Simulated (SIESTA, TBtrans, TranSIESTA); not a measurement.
# Transport through K chain with one C atom in line, part 4 of 5

Wanted: T(E) and the current-voltage curve of K chain with one C atom in line. The current runs along the third cell vector; the first and last atoms are layers of the leads.

SIESTA 5.4.2, TranSIESTA 5.4.2 and TBtrans 5.4.2; LDA, numerical atomic orbitals (DZP), PseudoDojo norm-conserving files converted to PSML; Green functions with half-infinite leads (the session's first sound run).

So far, transmission at the Fermi level: step 4 (transmission at zero bias) 0.808; step 6 (bias 0.1 V) 0.820; step 8 (bias 0.2 V) 0.842; step 10 (bias 0.4 V) 0.869.

## Step 12: Side by side

Results by setting:

```tsv
bias (V)	excess charge of the open region (e)
0.1	-0.00693
0.2	-0.00943
0.4	-0.0203
0.7	-0.0781
```

The runs together. The potential energy less that at 0 V by z:

```tsv
z (Å)	0.1 (eV)	0.2 (eV)	0.4 (eV)	0.7 (eV)
0	0.0500	0.0999	0.200	0.349
1	0.0481	0.0960	0.190	0.320
2	0.0462	0.0919	0.180	0.285
3	0.0444	0.0876	0.168	0.245
4	0.0425	0.0832	0.156	0.198
5	0.0407	0.0789	0.143	0.144
6	0.0399	0.0763	0.133	0.0944
7	0.0382	0.0712	0.114	-0.00124
8	0.0308	0.0532	0.0665	-0.160
9	0.0298	0.0513	0.0699	-0.109
10	0.0285	0.0511	0.0835	0.00920
11	0.0244	0.0452	0.0819	0.0817
12	0.0153	0.0287	0.0512	0.0697
13	0.00612	0.0114	0.0103	0.0111
14	0.00559	0.0119	0.00590	-0.00102
15	0.00687	0.0121	-0.00391	-0.0374
16	0.0180	0.0419	0.0610	0.0423
17	0.0578	0.174	0.388	0.670
18	0.00813	0.0266	0.0470	-0.0365
19	0.00860	0.0232	0.0383	-0.0873
20	0.00747	0.0201	0.0306	-0.116
21	-8.0e-5	0.00516	0.00213	-0.162
22	-0.0160	-0.0262	-0.0437	-0.185
23	-0.0283	-0.0525	-0.0873	-0.208
24	-0.0359	-0.0713	-0.129	-0.251
25	-0.0395	-0.0830	-0.165	-0.309
26	-0.0408	-0.0878	-0.189	-0.354
27	-0.0438	-0.0917	-0.195	-0.352
28	-0.0428	-0.0878	-0.181	-0.315
29	-0.0431	-0.0874	-0.177	-0.298
30	-0.0442	-0.0889	-0.178	-0.295
31	-0.0456	-0.0914	-0.182	-0.301
32	-0.0472	-0.0945	-0.188	-0.315
33	-0.0489	-0.0978	-0.195	-0.334
```

## Step 13: Transmission and current under bias, bias 0.7 V

This step: LDA, numerical atomic orbitals (DZP), PseudoDojo norm-conserving files converted to PSML; open system by non-equilibrium Green functions (TBtrans 5.4.2).

Contents of TBT.fdf:

```
TS.Voltage 0.7 eV
%block TBT.k
  1 0 0 0.0
  0 1 0 0.0
  0 0 1 0.0
%endblock TBT.k
%block TBT.Contour.line
  from -2.0125 eV to 2.0125 eV
  delta 0.025 eV
  method mid-rule
%endblock TBT.Contour.line
TBT.T.Bulk true
TBT.DOS.Gf true
TBT.T.Eig 3
TBT.Elecs.Eta 0.0001 eV
TBT.DOS.A true
TBT.Current.Orb true
%include DEV.fdf
```

The run is started by

```console
> OMP_NUM_THREADS=1 mpirun -n 2 tbtrans TBT.fdf > main.tbt0.7.out
```

The log of the run:

```text
[set-up: chosen lines alone; mixer, timer, moment and ruler lines and repeats of a warning are left out throughout]
                           *  WELCOME TO TBtrans  *
reinit: Reading from file TBT.fdf
reinit: System Label: DEV
tbt: Number of transport k-points = 1
tbt: Electronic temperature (reference)             =  300.0000 K
tbt: Voltage                                        =    0.7000 Volts
tbt:           >> Electrodes <<
tbt: >> Left
tbt:   Chemical shift                               =    0.350000 eV
tbt:   Electronic temperature                       =  300.000000 K
[...]
tbt:   Chemical shift                               =   -0.350000 eV
tbt:   Electronic temperature                       =  300.000000 K
tbt:   Electrode self-energy imaginary Eta          =  0.1000E-03 eV
ts:              >> TBtrans contour <<
 Left principal cell is perfect!
 Right principal cell is perfect!
Region (5): [A]-device
  [ 3 -- 7 ]
  [ 1 -- 2 ]
  [ 3 -- 4 ]
  [ 8 -- 9 ]
  [ 6 -- 7 ]
Region (3): [TRI] device region
tbt: [memory] sum of electrode and sparse: 204.996 kB
tbt: Estimated file size of DEV.TBT.nc: 1.658 MB
[...]
Currents (ensure entire Fermi function window):
Left -> Right, V [V] / I [A]: 0.700000     V / 0.177756E-04 A
Left -> Right, V [V] / P [W]: 0.700000     V / -.630652E-05 W
```

Run time: 0.89 s. Hardware: 2 MPI ranks of Arm Neoverse N1, shared host; peak memory 0.2 GiB.

One spin; bias 0.7 V; set to 0 where a lead has no channel. Table of transmission by energy, zero at the mean Fermi level:

```tsv
energy (eV)	transmission
-2.000	0
-1.900	0
-1.800	0
-1.700	0
-1.600	0
-1.500	0
-1.400	0
-1.300	0
-1.200	0
-1.100	0
-1.000	0
-0.900	0
-0.800	0
-0.700	0
-0.600	0
-0.500	0
-0.400	0
-0.300	0.376
-0.200	0.909
-0.175	0.911
-0.100	0.855
0.000	0.744
0.100	0.646
0.200	0.574
0.300	0.525
0.400	0.495
0.500	0.476
0.600	0.462
0.700	0.445
0.800	0.423
0.900	0.393
1.000	0.359
1.100	0.322
1.200	0.277
1.300	0.118
1.400	6.8e-5
1.500	4.6e-5
1.600	6.3e-5
1.700	0.0893
1.800	0.123
1.900	0.112
1.925	0.127
2.000	0.0609
```

The current is 35.6 μA for both spins, so I/V is 0.655 G0. TBtrans prints one spin, half of that. It rests on the potential of the step before, which overshoots the leads' levels, so it shares that doubt. By hand: Landauer's sum over the window from -0.35 to 0.35 eV: T at five even points is 0, 0.911, 0.744, 0.589, 0.508, Simpson's rule gives a mean of 0.666, and I ≈ 77.48 µS × 0.666 × 0.7 V = 36.1 μA, with sharp Fermi edges.

## Step 14: Comparing the runs

The runs compared:

```tsv
bias (V)	current (A, both spins)
0.1	6.34e-6
0.2	1.30e-5
0.4	2.67e-5
0.7	3.56e-5
```

The runs together. Transmission against energy, zero at the mean Fermi level:

```tsv
energy (eV)	0.1	0.2	0.4	0.7
-2.000	0	0	0	0
-1.800	0	0	0	0
-1.600	0	0	0	0
-1.400	0	0	0	0
-1.200	0	0	0	0
-1.000	0	0	0	0
-0.800	0	0	0	0
-0.600	0.369	0	0	0
-0.400	0.998	0.981	0.872	0
-0.325	0.989	0.996	0.950	0
-0.225	0.953	0.976	0.997	0.889
-0.200	0.941	0.966	0.995	0.909
-0.175	0.929	0.954	0.988	0.911
0.000	0.820	0.842	0.869	0.744
0.200	0.671	0.688	0.702	0.574
0.400	0.534	0.549	0.565	0.495
0.600	0.428	0.442	0.464	0.462
0.800	0.353	0.366	0.389	0.423
1.000	0.300	0.310	0.331	0.359
1.200	0.255	0.263	0.280	0.277
1.400	0.199	0.201	0.187	6.8e-5
1.600	0.0423	8.0e-5	4.8e-5	6.3e-5
1.800	0.0134	0.0137	1.5e-4	0.123
2.000	0.0274	0.0272	0.0288	0.0609
```

## Step 15: Current against voltage

This step: LDA, numerical atomic orbitals (DZP), PseudoDojo norm-conserving files converted to PSML; open system by non-equilibrium Green functions (SIESTA post-processed).

The currents of all voltages are gathered, beside the estimate that a fixed zero-bias T(E) would give.

The current through one cell, both spins by bias:

```tsv
bias (V)	self-consistent (μA)	from the zero-bias transmission (μA)
0.000	0	0
0.100	6.34	6.25
0.200	13.0	12.5
0.400	26.7	24.9
0.700	35.6	43.1
```

## Step 16: The electrode run with other settings

This step: LDA, numerical atomic orbitals (DZP), PseudoDojo norm-conserving files converted to PSML; periodic bulk run (SIESTA 5.4.2).

System of this step: principal layer of the lead. The cell holds 2 atoms: 2 K. Its edges and angles: a = 9.000 Å, b = 9.000 Å, c = 8.200 Å, α = 90.0°, β = 90.0°, γ = 90.0°. Vacuum lies along a and b. The structure's axis is c.

Contents of ELEC.fdf:

```
SystemLabel ELEC
NumberOfAtoms 2
NumberOfSpecies 2
%block ChemicalSpeciesLabel
  1 19 K
  2 6 C
%endblock ChemicalSpeciesLabel
LatticeConstant 1.0 Ang
%block LatticeVectors
  9.000000 0.000000 0.000000
  0.000000 9.000000 0.000000
  0.000000 0.000000 8.200000
%endblock LatticeVectors
AtomicCoordinatesFormat Ang
%block AtomicCoordinatesAndAtomicSpecies
  4.500000 4.500000 2.050000 1
  4.500000 4.500000 6.150000 1
%endblock AtomicCoordinatesAndAtomicSpecies
XC.Functional LDA
XC.Authors PW92
PAO.BasisSize DZP
PAO.EnergyShift 0.1 Ry
PAO.SplitNorm 0.15
Mesh.Cutoff 300 Ry
ElectronicTemperature 300 K
Spin non-polarized
MaxSCFIterations 50
SCF.MustConverge true
SCF.DM.Tolerance 0.0001
SCF.H.Tolerance 0.001 eV
SCF.Mixer.Method Pulay
SCF.Mixer.Weight 0.1
SCF.Mixer.History 10
WriteMullikenPop 1
%block kgrid.MonkhorstPack
  1 0 0 0.0
  0 1 0 0.0
  0 0 38 0.0
%endblock kgrid.MonkhorstPack
Diag.ParallelOverK true
TS.HS.Save true
```

The run is started by

```console
> OMP_NUM_THREADS=1 mpirun -n 2 siesta ELEC.fdf > main.v0.lead.out
```

The log of the run:

```text
[set-up: chosen lines alone; mixer, timer, moment and ruler lines and repeats of a warning are left out throughout]
                           *  WELCOME TO SIESTA  *
reinit: Reading from file ELEC.fdf
reinit: System Label: ELEC
Semicore shell(s) with  8 electrons included in the valence for K
%block PAO.Basis                 # Define Basis set
# WARNING: This information might be incomplete!
K                     4                    # Species label, number of l-shells
 n=3   0   1                         # n, l, Nzeta
   2.694
   1.000
 n=4   0   2                         # n, l, Nzeta
   6.668      5.518
   1.000      1.000
 n=3   1   1                         # n, l, Nzeta
   3.015
   1.000
 n=4   1   1                         # n, l, Nzeta
   6.668
   1.000
C                     2                    # Species label, number of l-shells
 n=2   0   2                         # n, l, Nzeta
   3.260      2.506
   1.000      1.000
 n=2   1   2 P   1                   # n, l, Nzeta, Polarization, NzetaPol
   3.590      2.735
   1.000      1.000
%endblock PAO.Basis
siesta: System type = chain
initatomlists: Number of atoms, orbitals, and projectors:      2    18    36
redata: Spin configuration                          = none
redata: Mesh Cutoff                                 =   300.0000 Ry
redata: Max. number of SCF Iter                     =       50
Total number of electrons:    18.000000
siesta: k-grid: Number of k-points = 20
Attempting to read DM from file... Failed...
InitMesh: MESH = 96 x 96 x 90 = 829440
InitMesh: Mesh cutoff (required, used) =   300.000   314.456 Ry
[...]
iscf     Eharris(eV)        E_KS(eV)     FreeEng(eV)     dDmax    Ef(eV) dHmax(eV)
   scf:    1    -1612.153385    -1607.687859    -1607.690783  0.631350  0.495280 10.023560
   scf:    2    -1610.246074    -1608.998932    -1609.001913  0.037140  0.296900  8.098758
   scf:    3    -1612.749686    -1611.194658    -1611.197829  0.133853 -0.463831  0.992989
   scf:    4    -1610.971066    -1611.124902    -1611.128140  0.056541 -0.783134  2.149451
   scf:    5    -1611.306659    -1611.227921    -1611.231125  0.030946 -0.518440  0.297659
   scf:    6    -1611.230584    -1611.229838    -1611.233034  0.006594 -0.461546  0.091499
   scf:    7    -1611.230133    -1611.230030    -1611.233228  0.001812 -0.477031  0.015297
mix: Pulay -- inversion failed, > SVD [rank/size] 3 / 6
   scf:    8    -1611.230040    -1611.230036    -1611.233234  0.000259 -0.474846  0.000069
   scf:    9    -1611.230036    -1611.230036    -1611.233234  0.000000 -0.474845  0.000065
SCF Convergence by DM+H criterion
max |DM_out - DM_in|         :     0.0000000806
max |H_out - H_in|      (eV) :     0.0000645110
SCF cycle converged after 9 iterations
[...]
siesta: E_KS(eV) =            -1611.2300
[...]
Max    0.000000    constrained
[...]
siesta: Final energy (eV):
siesta:  Band Struct. =    -310.034063
siesta:       Kinetic =     596.372957
siesta:       Hartree =     931.786433
siesta:         Edftu =       0.000000
siesta:       Eso     =       0.000000
siesta:    Ext. field =       0.000000
siesta:         Exch. =    -305.229796
siesta:         Corr. =     -35.557775
siesta:     Bulk bias =       0.000000
siesta:   Exch.-corr. =    -340.787570
siesta:  Ion-electron =   -2447.311369
siesta:       Ion-ion =    -351.290487
siesta:       Ekinion =       0.000000
siesta: D3 dispersion =       0.000000
siesta:         Total =   -1611.230036
siesta:         Fermi =      -0.474845
[...]
WARNING: BASIS_ENTHALPY and BASIS_HARRIS_ENTHALPY files are deprecated. They will be removed in future releases.
[...]
Mulliken Atomic Populations:
Atom #   charge [q] valence [e]  Species
     1     0.000000    9.000000  K
     2    -0.000000    9.000000  K
--------------------
 Total     0.000000
[...]
Job completed
Job completed
```

Run time: 4.2 s. Hardware: 2 MPI ranks; peak memory 0.39 GiB.

The run finished. A setting was moved off its sound value on purpose, so it serves as a test and not as the result.

The fault put into the input: orbitals cut far too short (shift = 0.1).

So large a shift cuts the orbitals short: each confined orbital is raised by that energy and loses its tail. 0.005 to 0.02 Ry is usual.

(Continued in part 5 of 5.)

[Logs are printed without paths, hosts, clocks, repeated set-up lines and the standing remarks that a program may print on its own settings, such as how far it seeks lower states.]

[Hosts, paths, dates, database ids (printed as entryN), source tags and the programs' standing remarks are cut or masked in the printed files.]

[The hand estimate by Mott's formula is printed only where it lies within 25 % of the full integral.]
